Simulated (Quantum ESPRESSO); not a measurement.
Records of electronic-structure calculations.

```
Tl3Si (Pm-3m): zone-centre phonons
1.0
     4.60734    0.00000    0.00000
     0.00000    4.60734    0.00000
     0.00000    0.00000    4.60734
Si Tl
1 3
Direct
  0.00000 0.00000 0.00000
  0.00000 0.50000 0.50000
  0.50000 0.00000 0.50000
  0.50000 0.50000 0.00000
# method: DFT LDA, scalar-relativistic, plane waves, PseudoDojo norm-conserving pseudopotentials
# program: Quantum ESPRESSO 7.5
# settings of one run: cutoff 62 Ry, 8×8×8 k-mesh, Marzari-Vanderbilt occupations, smearing width 0.02 Ry, response threshold 1.00e-18, q point (0, 0, 0)
# notes: The structure was built from a prototype and need not be the compound’s stable phase. These are harmonic frequencies at zero temperature: anharmonic shifts and linewidths and thermal expansion are left out. Spin-orbit coupling is left out, which can matter for the heavy elements here. In a metal the frequencies hang on the k mesh and the smearing, most of all near Kohn anomalies. The runs are without spin polarisation, although the cell has an odd electron count or an open d or f shell, so a magnetic state was not tested.
# space group after relaxation: Pm-3m
# volume per atom: 24.5 Å³
# highest optical zone-centre mode (no LO-TO term): 95.2 cm⁻¹
# lowest optical zone-centre mode: 38.1 cm⁻¹
# imaginary optical modes at the zone centre (no q mesh in this session): none
```

Wall times in the study that this comes from, which may hold more runs than are used here (LDA, Tl3Si, 4 atoms), on shared hosts:

| program | run | k-mesh | cutoff | hardware | runs | wall time |
| --- | --- | --- | --- | --- | --- | --- |
| Quantum ESPRESSO's pw.x | SCF | 4×4×4 | 62 Ry | 4 MPI ranks of Arm Neoverse V2 | 1 | 6.2 s |
| Quantum ESPRESSO's pw.x | cell relaxation | 8×8×8 | 74 Ry | 4 MPI ranks of Arm Neoverse V2 | 1 | 88 s |
| Quantum ESPRESSO's pw.x | SCF | 8×8×8 | 62 Ry | 4 MPI ranks of Arm Neoverse V2 | 1 | 21 s |
| Quantum ESPRESSO's ph.x | phonons by linear response | 8×8×8 | 62 Ry | 4 MPI ranks of Arm Neoverse V2 | 1 | 12 min |
| Quantum ESPRESSO's dynmat.x | zone-centre modes, IR and Raman | 8×8×8 | 62 Ry | 1 thread of Arm Neoverse V2 | 2 | 0.47 to 0.48 s each |
| Quantum ESPRESSO's dynmat.x | zone-centre modes, IR and Raman (altered settings) | 8×8×8 | 62 Ry | 1 thread of Arm Neoverse V2 | 1 | 0.47 s |

Each time is that of one step. Some steps read the files of earlier runs, which need not all be listed here.

[Host names and launcher messages were left out of these logs when they were recorded.]

[Logs are printed without paths, hosts, clocks, repeated set-up lines and the standing remarks that a program may print on its own settings, such as how far it seeks lower states.]

[Hosts, paths, dates, database ids (printed as entryN), source tags and the programs' standing remarks are cut or masked in the printed files.]
